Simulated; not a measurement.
## AlH3 (model cell, started as ReO3 type): following an unstable mode

Wanted: the energy along a soft mode of AlH3 (model cell, started as ReO3 type) and the structure at the end.

Program: an electronic-structure code. Level of theory: DFT PBEsol, scalar-relativistic, plane waves, PAW. Results are calculated unless marked as measured.

This is a report of a sequence of runs, with most program output left out.

The structure was built from a prototype and need not be the compound's stable phase.

## Step 1: Set-up

It takes space group Pm-3m (No. 221, cubic). The conventional cell has a = 3.412 Å, b = 3.412 Å, c = 3.412 Å, α = 90.00°, β = 90.00°, γ = 90.00°. Nearest to Al lie 6 H at 1.71 Å. Nearest to H lie 2 Al at 1.71 Å. Farther neighbours are not listed.

## Step 2: Response at finite wavevector

The cell comes from relaxations at this level that are not shown. Stability and thermal properties need the whole zone. Linear response on a 4×4×4 q mesh gives force constants as far as a supercell of that size would, and the tensors from the zone-centre run are typed in so that the long-range dipole term is interpolated apart.

Contents of input.yaml:

```yaml
crystal:
  lattice:
    - [3.4120061138, 0.0, 0.0]
    - [0.0, 3.4120061138, 0.0]
    - [0.0, 0.0, 3.4120061138]
  atoms:
    - { symbol: Al, position: [0.0, 0.0, 0.0] }
    - { symbol: H, position: [0.5, 0.0, 0.0] }
    - { symbol: H, position: [0.0, 0.5, 0.0] }
    - { symbol: H, position: [0.0, 0.0, 0.5] }
kpoints:
  mp_grid: { grid: [12, 12, 12] }
hamiltonian:
  xc: pbesol
scf:
  occupations: { method: fixed }
output:
  eigenvalues: true
phonons:
  method: dfpt
  qmesh: [4, 4, 4]
  temperatures: { t_max: 1000, t_step: 50 }
  qpath:
    path:
      - [[0.0, 0.0, 0.0], [0.0, 0.5, 0.0], [0.5, 0.5, 0.0], [0.0, 0.0, 0.0], [0.5, 0.5, 0.5], [0.0, 0.5, 0.0]]
      - [[0.5, 0.5, 0.5], [0.5, 0.5, 0.0]]
    npoints: 10
  non_analytic_term:
    high_frequency_dielectric_tensor: [[4.0558, 0.0, 0.0], [0.0, 4.0558, 0.0], [0.0, 0.0, 4.0558]]
    born_effective_charges:
      - { species: Al, tensor: [[2.795, 0.0, 0.0], [0.0, 2.795, 0.0], [0.0, 0.0, 2.795]] }
      - { species: H, tensor: [[-1.6177, 0.0, 0.0], [0.0, -0.5887, 0.0], [0.0, 0.0, -0.5887]] }
      - { species: H, tensor: [[-0.5887, 0.0, 0.0], [0.0, -1.6177, 0.0], [0.0, 0.0, -0.5887]] }
      - { species: H, tensor: [[-0.5887, 0.0, 0.0], [0.0, -0.5887, 0.0], [0.0, 0.0, -1.6177]] }
    source: "zone-centre run at this cell"
```

Launch:

```bash
$ dft run input.yaml --threads 4 --pin off --max-ram 7168MiB --backend cpu --events-out ev --progress --plain --runs-dir out
```

The job ended after 91 s (4 threads of Arm Neoverse V2, shared host; peak memory 1.2 GiB; 5.9 min of CPU time).

Numbers from this step:

| Item | Value |
| --- | --- |
| gap on the k-mesh | 0.4982 eV |
| volume per atom | 9.930 Å³ |
| sum-rule residual before enforcement | 8.01e-5 eV/Å² |
| lowest frequency on the path | -314.7 cm⁻¹ |
| point group | m-3m |
| highest frequency on the path or at a solved wavevector | 2152 cm⁻¹ |
| highest optical mode at the zone centre (no LO-TO term) | 1864 cm⁻¹ |
| lowest optical zone-centre mode | 492.3 cm⁻¹ |
| lowest mode on the q mesh (acoustic modes at Γ apart) | -314.7 cm⁻¹ |

Frequencies (cm⁻¹) solved at each irreducible wavevector; negative means imaginary. Frequencies by wavevector, by row:

```
q in reciprocal lattice units  star  mode 1  mode 2  mode 3  mode 4  mode 10  mode 11  mode 12
                        0 0 0     1       0       0       0   492.3     1864     1864     1864
                     0 0 0.25     6   103.3   103.3     248   516.3     1867     1867     2048
                     0 0 -0.5     3   139.9   139.9   353.8     538     1871     1871     2036
                  0 0.25 0.25    12   139.7   219.2   281.8     403     1759     1871     2081
                  0 0.25 -0.5    12   163.3   242.4   287.7   397.4     1705     1874     2085
                  0 -0.5 -0.5     3  -314.2   180.3   378.4   378.4     1515     1878     2100
               0.25 0.25 0.25     8     227     227     322   354.8     1761     1761     2111
               0.25 0.25 -0.5    12   222.1   247.5   253.1   322.9     1686     1763     2120
               0.25 -0.5 -0.5     6  -314.6     233     233   324.6     1552     1745     2135
               -0.5 -0.5 -0.5     1  -314.7  -314.7  -314.7   430.9     1584     1584     2152
```

Interpolated from a 4×4×4 q mesh, with the LO-TO term (at Γ the limit along the path; where Γ stands inside the path, tables give the limit on arrival). Phonon branches along the path, in cm⁻¹:

```
    point  branch 1  branch 2  branch 3  branch 4  branch 9  branch 10  branch 11  branch 12
        Γ         0         0         0       492       757       1864       1864       2058
  halfway       103       103       248       516       762       1867       1867       2048
        X       140       140       354       538       768       1871       1871       2036
  halfway       163       242       288       397       796       1705       1874       2085
        M      -314       180       378       378       824       1515       1878       2100
  halfway       140       219       282       403       780       1759       1871       2081
        Γ         0         0         0       492       757       1864       1864       2058
  halfway       227       227       322       355       788       1761       1761       2111
        R      -315      -315      -315       431       815       1584       1584       2152
  halfway       222       248       253       323       801       1686       1763       2120
        X       140       140       354       538       768       1871       1871       2036
jump to R      -315      -315      -315       431       815       1584       1584       2152
  halfway      -315       233       233       325       820       1552       1745       2135
        M      -314       180       378       378       824       1515       1878       2100
```

Symmetry leaves 10 wavevectors to solve. The lowest mode among them, the acoustic zeros apart, lies at q = (-0.5, -0.5, -0.5) and is imaginary, 314.7i cm⁻¹, so the energy falls along it.

## Step 3: The mode frozen in, largest atomic shift 0 Å

The mode followed lies at q = (-0.5, -0.5, -0.5) with frequency 314.7i cm⁻¹ and is 3-fold degenerate, the softest among the wavevectors solved. At small amplitude the distorted cell has space group no. 74 by a symmetry search on the positions. The undistorted cell that holds it gives the zero of energy on the same k mesh.

System of this step: AlH3 (model cell, started as ReO3 type). The structure is cubic, space group Pm-3m (No. 221). Conventional cell: a = 3.412 Å, b = 3.412 Å, c = 3.412 Å, α = 90.00°, β = 90.00°, γ = 90.00°. Nearest to Al lie 6 H at 1.71 Å. Nearest to H lie 2 Al at 1.71 Å. Farther neighbours are not listed.

Contents of input.yaml:

```yaml
crystal:
  lattice:
    - [3.4120061138, 3.4120061138, 0.0]
    - [3.4120061138, 0.0, 3.4120061138]
    - [3.4120061138, 0.0, -3.4120061138]
  atoms:
    - { symbol: Al, position: [0.0, 0.0, 0.0] }
    - { symbol: Al, position: [0.0, 0.5, 0.5] }
    - { symbol: H, position: [0.0, 0.25, 0.25] }
    - { symbol: H, position: [0.0, 0.75, 0.75] }
    - { symbol: H, position: [0.5, 0.25, 0.25] }
    - { symbol: H, position: [0.5, 0.75, 0.75] }
    - { symbol: H, position: [0.0, 0.25, 0.75] }
    - { symbol: H, position: [0.0, 0.75, 0.25] }
kpoints:
  mp_grid: { grid: [10, 10, 10] }
hamiltonian:
  xc: pbesol
scf:
  occupations: { method: gaussian, width: 0.02 }
output:
  forces: true
  stress: true
  eigenvalues: true
```

It took 0.75 s on 4 threads; peak memory 0.35 GiB; 2.5 s of CPU time.

Numbers from this step:

```
pressure                         : -9.96e-4 GPa
gap on the k-mesh                : 0.4981 eV
energy from the undistorted cell : 0 meV/atom
```

At this level the gap is 0.50 eV on the k-mesh of the self-consistent run, which can miss the band edges.

## Step 4: The mode frozen in, largest atomic shift 0.45 Å

The atoms are moved along the unstable eigenvector, the largest shift by 0.45 Å, with the cell fixed.

input.yaml, the sections that differ from step 3:

```yaml
crystal:
  lattice:
    - [3.4120061138, 3.4120061138, 0.0]
    - [3.4120061138, 0.0, 3.4120061138]
    - [3.4120061138, 0.0, -3.4120061138]
  atoms:
    - { symbol: Al, position: [0.0, 0.0, 0.0] }
    - { symbol: Al, position: [0.0, 0.5, 0.5] }
    - { symbol: H, position: [0.0, 0.2966291737, 0.2033708263] }
    - { symbol: H, position: [0.0, 0.7033708263, 0.7966291737] }
    - { symbol: H, position: [0.5, 0.2966291737, 0.2033708263] }
    - { symbol: H, position: [0.5, 0.7033708263, 0.7966291737] }
    - { symbol: H, position: [0.0932583474, 0.1567416526, 0.6567416526] }
    - { symbol: H, position: [-0.0932583474, 0.8432583474, 0.3432583474] }
# kpoints, hamiltonian, scf, output: as in step 3
```

It took 2.2 s on 4 threads; peak memory 0.46 GiB; 8.2 s of CPU time.

This step gave:

* pressure: -3.575 GPa
* gap on the k-mesh: 0.4014 eV
* energy from the undistorted cell: -7.036 meV/atom

The energy, extrapolated to zero smearing, is -7.04 meV/atom against the undistorted cell.

The run ends at a pressure of -3.58 GPa, with forces up to 0.069 eV/Å.

## Step 5: Energy along the mode, all amplitudes (two of the runs are shown above)

An imaginary frequency means negative curvature, so the energy should fall and then rise again as anharmonic terms take over.

Numbers from this step:

```
depth at the lowest point sampled  : 7.036 meV/atom
largest atomic shift at that point : 0.45 Å
```

Energy from the parent against largest atomic shift:

```
largest atomic shift (Å)  energy from the parent (meV/atom)
                   0.000                                  0
                   0.040                             -0.146
                   0.080                             -0.575
                   0.140                              -1.68
                   0.220                              -3.74
                   0.320                              -6.32
                   0.450                              -7.04
                   0.600                               1.25
```

Displacement at unit largest shift by atom:

```
atom   x (Å)   y (Å)   z (Å)   size
 Al1   0.000   0.000   0.000  0.000
 Al2   0.000   0.000   0.000  0.000
  H3   0.000   0.000   0.707  0.707
  H4   0.000   0.000  -0.707  0.707
  H5   0.000   0.000   0.707  0.707
  H6   0.000   0.000  -0.707  0.707
  H7  -0.707   0.707   0.000  1.000
  H8   0.707  -0.707   0.000  1.000
```

The lowest of the steps tried is at 0.45 Å, 7.04 meV/atom below the parent; the bottom of the well need not coincide with a step.

## Step 6: Relaxing from the distorted cell

Starting from the lowest point found, all atoms and the cell are let go, so that strain and other modes of the same symmetry can join in.

Changes to input.yaml since step 4:

```diff
@@ -19,3 +19,3 @@
 scf:
-  occupations: { method: gaussian, width: 0.02 }
+  occupations: { method: fixed }
 output:
@@ -24 +24,6 @@
   eigenvalues: true
+relax:
+  adjacent_minimum: "off"
+  f_tol: 0.002
+  max_steps: 120
+  cell: { stress_tol: 0.03 }
```

Elapsed: 20 s, on 4 threads; peak memory 0.5 GiB; 78 s of CPU time.

The steps of the relaxation:

```
step  energy less that of the first step (eV)  largest force component (eV/Å)  pressure (GPa)  volume (Å³)
   1                                   0.0000                          0.0491           -3.58        79.44
   2                                  -0.0918                          0.0484           -0.84        74.52
   3                                  -0.1332                          0.0183            0.51        68.99
   4                                  -0.1394                          0.0322            0.11        69.82
   5                                  -0.1405                          0.0013           -0.02        69.63
   6                                  -0.1406                          0.0003            0.00        69.59
  7*                                  -0.1342                          0.0004           -0.10        69.59
   8                                  -0.1345                          0.0004            0.00        69.38
  9*                                  -0.1343                          0.0004            0.00        69.38
```

Relaxation steps marked * repeat the geometry before them on a plane-wave basis chosen anew for their cell, so energy and pressure can jump there.

The run keeps the 8 symmetry operations that it works with, so distortions that break them were not tested.

```
conventional cell, symmetrised  before  after   change
                         a (Å)   4.825  4.801   -0.5 %
                         b (Å)   6.824  6.452   -5.4 %
                         c (Å)   4.825  4.479   -7.2 %
              volume (Å³/atom)    9.93   8.67  -12.7 %
```

The atoms that moved most (Å, as changes of fractional coordinates times the final cell):

```
atom      dx      dy      dz  length
  H7  -0.160   0.160   0.000   0.227
  H8   0.160  -0.160   0.000   0.227
  H3   0.000   0.000   0.172   0.172
  H5   0.000   0.000   0.172   0.172
  H4   0.000   0.000  -0.172   0.172
  H6   0.000   0.000  -0.172   0.172
```

The relaxed structure:

```cif
data_structure
_symmetry_space_group_name_H-M 'P 1'
_symmetry_Int_Tables_number 1
_cell_length_a 4.8012
_cell_length_b 4.6029
_cell_length_c 4.6029
_cell_angle_alpha 88.999
_cell_angle_beta 58.564
_cell_angle_gamma 58.564
_cell_volume 69.38
loop_
_atom_site_label
_atom_site_type_symbol
_atom_site_fract_x
_atom_site_fract_y
_atom_site_fract_z
_atom_site_occupancy
Al1 Al 0.00000 0.00000 0.00000 1
Al2 Al 0.00000 0.50000 0.50000 1
H3 H 0.00000 0.32324 0.17676 1
H4 H 0.00000 0.67676 0.82324 1
H5 H 0.50000 0.32324 0.17676 1
H6 H 0.50000 0.67676 0.82324 1
H7 H 0.14388 0.10612 0.60612 1
H8 H 0.85612 0.89388 0.39388 1
```

Numbers from this step:

* pressure: -0.002519 GPa
* gap on the k-mesh: 0.8171 eV
* volume per atom: 8.673 Å³

The distorted start has space group Imma; the relaxation ends in Imma.

## Step 7: The new phase in its own primitive cell

The relaxed structure is symmetrised, reduced to its primitive cell and relaxed tightly, as its phonons need.

Contents of input.yaml:

```yaml
crystal:
  lattice:
    - [-2.4006196416, 3.2261957219, 2.2395709014]
    - [2.4006196416, -3.2261957219, 2.2395709014]
    - [2.4006196416, 3.2261957219, -2.2395709014]
  atoms:
    - { symbol: Al, position: [0.0, 0.0, 0.0] }
    - { symbol: Al, position: [0.5, 0.0, 0.5] }
    - { symbol: H, position: [0.1767628966, 0.0, 0.6767628966] }
    - { symbol: H, position: [0.8232371034, 0.0, 0.3232371034] }
    - { symbol: H, position: [0.1767628966, 0.5, 0.1767628966] }
    - { symbol: H, position: [0.8232371034, 0.5, 0.8232371034] }
    - { symbol: H, position: [0.6061239475, 0.8561239475, 0.75] }
    - { symbol: H, position: [0.3938760525, 0.1438760525, 0.25] }
kpoints:
  mp_grid: { grid: [8, 8, 8] }
hamiltonian:
  xc: pbesol
scf:
  occupations: { method: fixed }
output:
  forces: true
  stress: true
  eigenvalues: true
relax:
  adjacent_minimum: "off"
  f_tol: 0.001
  max_steps: 60
  cell: { stress_tol: 0.01 }
```

The job ended after 2.4 s (4 threads; peak memory 0.4 GiB).

Little changed from the start: no atom moved by 0.005 Å and no cell edge by 0.1 %.

Numbers from this step:

```
pressure           : -0.002579 GPa
direct gap on mesh : 2.150 eV
```

The largest force component left is 0.62 meV/Å and the pressure is -0.003 GPa, within the tolerances set. The cell now holds 8.67 Å³/atom.

(Part 1 of 2 ends here.)

[Logs are printed without paths, hosts, clocks, repeated set-up lines and the standing remarks that a program may print on its own settings, such as how far it seeks lower states.]

[Hosts, paths, dates, database ids (printed as entryN), source tags and the programs' standing remarks are cut or masked in the printed files.]
